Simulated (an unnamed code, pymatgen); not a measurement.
**CdCu2S2: diffraction from a script**

Wanted: positions, intensities and indices of the lines of CdCu2S2. A made-up structure: cell and coordinates come from a PBEsol relaxation of a made-up starting structure.

Library: pymatgen 2026.9.24; kinematic powder X-ray diffraction, neutral independent atoms without anomalous dispersion, Lorentz-polarisation factor of an unpolarised beam without monochromator.

## Run 1: Fe Kα (mean) X-rays, λ = 1.93735 Å

Contents of sample.cif:

```cif
data_sample
_cell_length_a 3.79960
_cell_length_b 3.79960
_cell_length_c 6.46779
_cell_angle_alpha 90.0000
_cell_angle_beta 90.0000
_cell_angle_gamma 120.0000
_space_group_name_H-M_alt 'P-3m1'
_space_group_IT_number 164
loop_
_space_group_symop_operation_xyz
  'x,y,z'
  '-x,-y,-z'
  '-y,x-y,z'
  'y,-x+y,-z'
  '-x+y,-x,z'
  'x-y,x,-z'
  'y,x,-z'
  '-y,-x,z'
  'x-y,-y,-z'
  '-x+y,y,z'
  '-x,-x+y,-z'
  'x,x-y,z'
loop_
_atom_site_label
_atom_site_type_symbol
_atom_site_fract_x
_atom_site_fract_y
_atom_site_fract_z
_atom_site_occupancy
  Cd1 Cd 0.000000 0.000000 0.000000 1
  Cu1 Cu 0.333333 0.666667 0.39490 1
  S1 S 0.333333 0.666667 0.75146 1
```

File run.py:

```python
from pymatgen.analysis.diffraction.xrd import XRDCalculator
from pymatgen.core import Structure

s = Structure.from_file("sample.cif")
print(s.composition.formula, "|", len(s), "sites | density %.3f g/cm^3" % s.density)
calc = XRDCalculator(wavelength="FeKa")
pat = calc.get_pattern(s, two_theta_range=(0, 90))
print("2theta      d       I   hkl x multiplicity")
for tt, d, i, hkls in zip(pat.x, pat.d_hkls, pat.y, pat.hkls):
    if i >= 1:
        print("%7.3f %7.4f %7.2f  " % (tt, d, i) + " ".join("(" + " ".join(map(str, h["hkl"])) + ")x%d" % h["multiplicity"] for h in hkls))
```

```console
$ python run.py
```

```text
Cd1 Cu2 S2 | 5 sites | density 6.235 g/cm^3
2theta      d       I   hkl x multiplicity
 34.860  3.2339    4.90  (0 0 0 2)x2
 38.573  2.9328  100.00  (1 0 -1 1)x12
 49.667  2.3065   52.20  (1 0 -1 2)x12
 53.398  2.1559    6.49  (0 0 0 3)x2
 61.312  1.8998   45.41  (2 -1 -1 0)x6
 64.981  1.8033   26.47  (1 0 -1 3)x12
 72.507  1.6381    4.16  (2 -1 -1 2)x12
 74.820  1.5945   14.74  (2 0 -2 1)x12
 82.688  1.4664   11.97  (2 0 -2 2)x12
 83.748  1.4512    9.13  (1 0 -1 4)x12
 85.625  1.4254   10.38  (2 -1 -1 3)x12
```

Run time: 1.3 s on 4 threads of Arm Neoverse V2 (shared host), peak memory 0.16 GiB.

11 lines are printed; the strongest is 101 at 38.57° (d = 2.933 Å).

**Reading.** The cell of run 1 is trigonal, P-3m1. In the true structure no condition holds for general hkl: the lattice is primitive. The space group sets no further condition on zones or rows. Absences alone leave P3, P-3, P312, P321, P3m1, P31m, P-31m, P-3m1, P6, P-6, P6/m, P622, P6mm, P-6m2, P-62m and P6/mmm; intensities must choose among them. pymatgen writes hexagonal indices with four numbers and prints one member of each family of equal d, which need not be the member that the centring allows; its multiplicities count absent members too.

[Logs are printed without paths, hosts, clocks, repeated set-up lines and the standing remarks that a program may print on its own settings, such as how far it seeks lower states.]

[A formula made up here can match a known compound.]
